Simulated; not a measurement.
**One crystal, many levels of theory: TeMoS (2H monolayer)**

Aim: the gap of TeMoS (2H monolayer) at several levels of theory on one structure, with the time that each takes.

Method: density functionals, hybrids and G0W0, plane waves, PAW.

## 1. Starting point

The cell holds 3 atoms: 1 Mo, 1 S and 1 Te. Its edges and angles: a = 3.293 Å, b = 3.293 Å, c = 29.900 Å, α = 90.0°, β = 90.0°, γ = 120.0°. Vacuum lies along c.

The structure was relaxed with LDA. The runs that relaxed it are not among those shown. Spin-orbit coupling is left out unless a step names it. The Coulomb interaction is cut off across the vacuum.

The logs state that the PAW files were generated under PBE.

## 2. LDA on the 6×6×1 mesh

Levels along a band path and on the mesh show where this functional puts the band edges.

This step: DFT, LDA, plane waves, PAW; PAW set soft_1.

File input.yaml:

```yaml
crystal:
  lattice:
    - [3.2925139257, 0.0, 0.0]
    - [-1.6462569628, 2.851400702, 0.0]
    - [0.0, 0.0, 29.9]
  atoms:
    - { symbol: Mo, position: [0.3333333333, 0.6666666667, 0.5071447089] }
    - { symbol: S, position: [0.6666666667, 0.3333333333, 0.5560503615] }
    - { symbol: Te, position: [0.6666666667, 0.3333333333, 0.4439496385] }
  periodic: [true, true, false]
kpoints:
  mp_grid: { grid: [6, 6, 1] }
  band_path:
    path:
      - [0, 0, 0]
      - [0.5, 0, 0]
      - [0.3333333333333, 0.3333333333333, 0]
      - [0, 0, 0]
    npoints: 10
hamiltonian:
  xc: lda
  pseudopotentials: { kind: paw, paw: { folder: soft_1 }, xc_functional: pbe }
scf:
  occupations: { method: fermi_dirac, width: 0.02 }
  n_extra_bands: 5
output:
  eigenvalues: true
  write_density: true
  write_potential: true
  elf: true
  volumetric_format: npy
```

Started as:

```bash
$ dft run input.yaml --threads 4 --pin off --max-ram 17510MiB --backend cpu --events-out ev --progress --plain --runs-dir out
```

Numbers of over 12 decimals in the logs are rounded to 6 here.

The log of the run:

```text
scf.n_extra_bands = 5 over 18 filled bands (N_el = 36.0): the run solves 23 bands
Engine: dft, aarch64-unknown-linux-gnu
Pseudopotentials: kind: paw
Pseudopotential: Mo, paw, valence charge 14, recommended cutoff 420 eV (normal), soft_1/Mo.paw
Pseudopotential: S, paw, valence charge 6, recommended cutoff 420 eV (normal), soft_1/S.paw
Pseudopotential: Te, paw, valence charge 16, recommended cutoff 420 eV (normal), soft_1/Te.paw
Functional definition: SPW92
  exchange = slater_x
  correlation = pw_c
Crystal: 3 atoms, lattice volume = 280.709 Å³
Basis set: ecut = 420 eV, 5583 PW (Γ)
Bands: 23, of which v1, the nominal top of the filled ones, is band 18 counted from 1 (17 counted from 0)
Symmetry: 6 space group operations
Space group: P3m1 (ITA 156), of the structure as read, at distance tolerance 6.5e-5 Å
k-points: 7 of 36 (time reversal used)
Non-local potential: Mo, projectors of the file, l = 0: 3, l = 1: 2, l = 2: 2, l = 3: 1
Non-local potential: S, projectors of the file, l = 0: 2, l = 1: 2, l = 2: 1
Non-local potential: Te, projectors of the file, l = 0: 2, l = 1: 2, l = 2: 2, l = 3: 1
PAW form: soft (Blöchl's): semilocal exchange-correlation on the pseudo side does not see the compensation charge
PAW frozen core: Mo, regenerated for the run's functional, and the local potential with it (the file was generated under x = pbe(κ = 0.804, μ = 0.219515), c = pbe(β = 0.066725))
PAW frozen core: S, regenerated for the run's functional, and the local potential with it (the file was generated under x = pbe(κ = 0.804, μ = 0.219515), c = pbe(β = 0.066725))
PAW frozen core: Te, regenerated for the run's functional, and the local potential with it (the file was generated under x = pbe(κ = 0.804, μ = 0.219515), c = pbe(β = 0.066725))
PAW one-centre angular grid: Mo, 590 points (default); XC on 64 Gauss nodes
PAW one-centre angular grid: S, 110 points (default); XC on 64 Gauss nodes
PAW one-centre angular grid: Te, 590 points (default); XC on 64 Gauss nodes
Initial density: superposition of atomic densities (neutral atoms: chi_scale 0, normalization atom)
Initial wavefunctions: pseudopotential atomic-orbital guess
Functional: x = slater, c = lda
SCF iter   1: F=—  HF=-12542.453595 eV  |F-HF|=—  |Δ(HF+E_count)|=         —  Δρ=3.14e-2  dr2=4.95e0  ethr=3.10e-3  ⟨swp⟩=18.3  Hψ=1571  notcnv=0
preconditioner: auto → Resta (q_TF=auto, 1.937 Å⁻¹)  ε∞=2.1  [insulator: Δε(μ)=1.615 eV  Ē_g=8.802 eV  σ=0.020 eV  W_gap=1.00  n_scr=18 (ndim 8)  ℏωp=9.4 eV  f_vac=0.748  D(μ)=0.00/eV (n_scr^D=0)  ε∞_Penn≈2.1  vacuum switching on, ρ_ref=5.6e-3 e/Å³]
SCF iter   2: F=—  HF=-12541.999223 eV  |F-HF|=—  |Δ(HF+E_count)|=   4.54e-1  Δρ=2.14e-2  dr2=6.93e0  ethr=3.10e-3  ⟨swp⟩=4.7  Hψ=489  notcnv=0  defer=7
SCF iter   3: F=—  HF=-12541.375023 eV  |F-HF|=—  |Δ(HF+E_count)|=   6.24e-1  Δρ=9.31e-3  dr2=8.36e-1  ethr=3.10e-3  ⟨swp⟩=5.3  Hψ=406  notcnv=0  defer=4
SCF iter   4: F=—  HF=-12541.314254 eV  |F-HF|=—  |Δ(HF+E_count)|=   6.08e-2  Δρ=7.21e-3  dr2=3.77e-1  ethr=2.32e-3  ⟨swp⟩=3.3  Hψ=267  notcnv=0  defer=5
SCF iter   5: F=—  HF=-12541.271874 eV  |F-HF|=—  |Δ(HF+E_count)|=   4.24e-2  Δρ=2.57e-3  dr2=1.38e-2  ethr=1.05e-3  ⟨swp⟩=2.1  Hψ=218  notcnv=0  defer=5
SCF iter   6: F=—  HF=-12541.276053 eV  |F-HF|=—  |Δ(HF+E_count)|=   4.18e-3  Δρ=1.27e-3  dr2=6.07e-3  ethr=3.84e-5  ⟨swp⟩=3.0  Hψ=388  notcnv=0  defer=7
SCF iter   7: F=—  HF=-12541.274835 eV  |F-HF|=—  |Δ(HF+E_count)|=   1.22e-3  Δρ=3.33e-4  dr2=4.52e-4  ethr=1.69e-5  ⟨swp⟩=3.1  Hψ=337  notcnv=0  defer=7
SCF iter   8: F=—  HF=-12541.274812 eV  |F-HF|=—  |Δ(HF+E_count)|=   2.31e-5  Δρ=2.36e-4  dr2=2.13e-4  ethr=1.26e-6  ⟨swp⟩=2.9  Hψ=303  notcnv=0  defer=7
SCF iter   9: F=—  HF=-12541.274766 eV  |F-HF|=—  |Δ(HF+E_count)|=   4.59e-5  Δρ=9.15e-5  dr2=3.74e-5  ethr=5.90e-7  ⟨swp⟩=3.0  Hψ=285  notcnv=0  defer=7
SCF iter  10: F=—  HF=-12541.274643 eV  |F-HF|=—  |Δ(HF+E_count)|=   1.23e-4  Δρ=1.15e-5  dr2=4.25e-7  ethr=1.04e-7  ⟨swp⟩=4.1  Hψ=370  notcnv=0  defer=7
SCF iter  11: F=-12541.274643 eV  HF=-12541.274643 eV  |F-HF|=1.58e-8  |Δ(HF+E_count)|=   3.44e-8  Δρ=2.78e-6  dr2=3.14e-8  ethr=2.78e-10  ⟨swp⟩=16.9  Hψ=797  notcnv=0
SCF 1 converged in 11 iterations: F = -12541.274643 eV  dr2 = 3.14e-8
[...]
NSCF: frozen V_eff on 31 k-points
WARN: The output density's exchange-correlation potential varies sharply where the density is thin. Do not read a vacuum level from v_tot or v_xc, or from such a field of the output density. On a cell that repeats whose density bears no net charge and no dipole along the vacuum's axis use v_es (v_loc + v_h of the components); under efield.dipole_correction with no amplitude use v_es + v_field, which holds any externa [...]
SCF converged after 11 iterations
Free energy (F): -12541.274643 eV
Harris-Foulkes:  -12541.274643 eV  (|F-HF|=1.58e-8)
Internal energy: -12541.274643 eV  (E = F + TS)
E sigma→0 (E₀):  -12541.274643 eV
Fermi energy:    -4.821463 eV
--- Per-component energies (eV) ---
  E_band       = -981.584637
  E_kinetic    = 705.311120
  E_local      = -76360.421616  (includes V_loc(G=0)·N_el)
  E_nonlocal   = 261.901173
  E_hartree    = 37695.791397
  E_xc         = -386.471734
  E_vxc        = -406.276819  (∫ρ·V_xc dr)
  E_paw        = -8196.779597  (= ΣΔE_a)
  E_vpaw       = -573.675139  (= ΣTr[D̂ρ^β])
  E_aug_tail   = 0.000116  (compensation charges beyond the density's cutoff)
  E_ewald      = 33738.089843
  E_core_change = 1.304655  (= ΣΔE_core)
  E_smearing   = -0.000000  (= −TS)
  E_closure    = 0.000000  (closes the sum)
  Σ components = -12541.274643   (vs F -12541.274643, Δ=0.00e0)
--- Band table (eV; the first three rows and the last of 7) ---
  k-point 0: bands = [... 14 lower, -8.0668, -6.3714, -6.3714, -5.4144, -2.6782 (-2.6782°), -2.6782 (-2.6782°), -1.5150, -1.5150, ... 1 higher]
  k-point 1: bands = [... 14 lower, -8.0065, -6.8915, -6.5954, -5.6182, -3.3912, -2.8687, -2.7036, -1.7929, ... 1 higher]
  k-point 2: bands = [... 14 lower, -8.2889, -7.4460, -6.3550, -6.2495, -3.9777, -3.4301, -2.2774, -1.4932, ... 1 higher]
  k-point 6: bands = [... 14 lower, -8.8498, -8.6263, -7.4984, -5.7700, -4.1915, -3.2022, -2.3560, -0.9400, ... 1 higher]
  ° read free of the cell's end (the report's vacuum.weakly_bound_levels)
```

It took 3.3 s on 4 threads of Arm Neoverse V2, shared host; peak memory 0.51 GiB.

Numbers from this step:

```yaml
filled_bands: 18
gap: 1.191 eV
valence_top_at: k = (0.050, 0.000, 0.000)
conduction_bottom_at: k = (0.200, 0.200, 0.000)
least_direct_gap: 1.579 eV
cell_height: 29.9 Å
thickness_between_outer_atoms: 3.352 Å
ionisation_potential_top_face: 6.135 eV
electron_affinity_top_face: 4.944 eV
```

Over mesh and path the gap is 1.191 eV, from k = (0.050, 0.000, 0.000) to k = (0.200, 0.200, 0.000). The least direct gap found is 1.579 eV, at k = (0.333, 0.333, 0.000). On the 6×6×1 mesh alone the same run gives 1.223 eV, so that mesh misses an edge of LDA: 1.223 − 1.191 = +0.032 eV. The program's warnings for this run: xc potential rough in thin density.

## 3. LDA+SOC on the 6×6×1 mesh

This run has two-component orbitals with spin-orbit coupling.

This step: DFT, LDA with spin-orbit coupling, plane waves, PAW; PAW set soft_1.

File input.yaml:

```yaml
crystal:
  lattice:
    - [3.2925139257, 0.0, 0.0]
    - [-1.6462569628, 2.851400702, 0.0]
    - [0.0, 0.0, 29.9]
  atoms:
    - { symbol: Mo, position: [0.3333333333, 0.6666666667, 0.5071447089] }
    - { symbol: S, position: [0.6666666667, 0.3333333333, 0.5560503615] }
    - { symbol: Te, position: [0.6666666667, 0.3333333333, 0.4439496385] }
  periodic: [true, true, false]
kpoints:
  mp_grid: { grid: [6, 6, 1] }
  band_path:
    path:
      - [0.0, 0.0, 0.0]
      - [0.5, 0.0, 0.0]
      - [0.3333333333, 0.3333333333, 0.0]
      - [0.05, 0.0, 0.0]
      - [0.2, 0.2, 0.0]
    npoints: 1
hamiltonian:
  xc: lda
  pseudopotentials: { kind: paw_fr, paw: { folder: soft_1 }, xc_functional: pbe }
scf:
  occupations: { method: fermi_dirac, width: 0.02 }
  n_extra_bands: 10
magnetization:
  noncollinear: true
  spin_orbit: true
output:
  eigenvalues: true
```

The log of the run:

```text
[...]
non-collinear run that drives no moment, with spin-orbit: no starting moment large enough to seed its density (crystal.atoms[].spin), no starting occupations that ask for one, no magnetisation constraint and no magnetic field, so the semilocal B_xc is pinned to zero
Crystal: 3 atoms, lattice volume = 280.709 Å³
Basis set: ecut = 420 eV, 5583 PW (Γ)
Bands: 46, of which v1, the nominal top of the filled ones, is band 36 counted from 1 (35 counted from 0)
Symmetry: 6 space group operations + 6 with time reversal
[...]
k-points: 7 of 36 (time reversal used)
Projection manifold: j_resolved (fully-relativistic pseudo-atomic orbitals)
[...]
Absolute magnetization: 0.0000 μB (∫|m|)
  site 0: m = (+0.0000, +0.0000, +0.0000) μB, |m| = 0.0000 μB  (R = 0.99 Å)
  site 1: m = (+0.0000, +0.0000, +0.0000) μB, |m| = 0.0000 μB  (R = 0.99 Å)
  site 2: m = (+0.0000, +0.0000, +0.0000) μB, |m| = 0.0000 μB  (R = 1.11 Å)
Free energy (F): -12545.005046 eV
[...]
Internal energy: -12545.005046 eV  (E = F + TS)
E sigma→0 (E₀):  -12545.005046 eV
Fermi energy:    -4.818383 eV
[...]
--- Band table (eV; the first three rows and the last of 7) ---
  k-point 0: bands = [... 32 lower, -6.2940, -6.2940, -5.4038, -5.4038, -2.7043 (-2.7043°), -2.7043 (-2.7043°), -2.6497 (-2.6497°), -2.6497 (-2.6497°), ... 6 higher]
  k-point 1: bands = [... 32 lower, -6.5843, -6.5279, -5.6331, -5.5906, -3.4220, -3.4128, -2.9008, -2.8517, ... 6 higher]
  k-point 2: bands = [... 32 lower, -6.3737, -6.3439, -6.2280, -6.2066, -3.9914, -3.9455, -3.4293, -3.4211, ... 6 higher]
  k-point 6: bands = [... 32 lower, -7.4990, -7.4834, -5.8521, -5.6649, -4.1999, -4.1716, -3.1945, -3.1894, ... 6 higher]
  ° read free of the cell's end (the report's vacuum.weakly_bound_levels)
[key lines of the parts left out:]
SCF converged after 12 iterations
Magnetization: |M| = 0.0000 μB,  M = (+0.0000, +0.0000, +0.0000) μB
```

Elapsed: 9.9 s, on 4 threads; peak memory 1.2 GiB.

This step gave:

```
gap                             : 1.165 eV
valence top at                  : k = (0.050, 0.000, 0.000)
conduction bottom at            : k = (0.200, 0.200, 0.000)
least direct gap                : 1.465 eV
cell height                     : 29.9 Å
thickness between outer atoms   : 3.352 Å
ionisation potential (top face) : 6.117 eV
electron affinity (top face)    : 4.951 eV
```

Over mesh and listed points the gap is 1.165 eV, from k = (0.050, 0.000, 0.000) to k = (0.200, 0.200, 0.000). The least direct gap found is 1.465 eV, at k = (0.333, 0.333, 0.000). On the 6×6×1 mesh alone the same run gives 1.199 eV, so that mesh misses an edge of LDA+SOC: 1.199 − 1.165 = +0.034 eV. LDA+SOC against LDA: 1.165 − 1.191 = −0.026 eV, with the same mesh, set of files (read in its fully relativistic form for the spin-orbit run) and cutoff, and both edges at the same k points. The spin-orbit run sees mesh and listed points alone, so its gap is an upper bound: the coupling can move an edge off these points, the more so as this crystal has no centre of inversion, and the change over the zone, its sign included where it is small, is not known.

[end of part 1 of 2]

[Paths, hosts, dates, memory and timing lines, banners, echoed tables and standing remarks are left out of the program output.]

[Logs are printed without paths, hosts, clocks, repeated set-up lines and the standing remarks that a program may print on its own settings, such as how far it seeks lower states.]

[Runs of the session that timed out or met a known fault of the program may be left out.]

[Cells called generated may have been cut or substituted from an entry of the Crystallography Open Database or the Materials Project.]

[Hosts, paths, dates, database ids (printed as entryN), source tags and the programs' standing remarks are cut or masked in the printed files.]
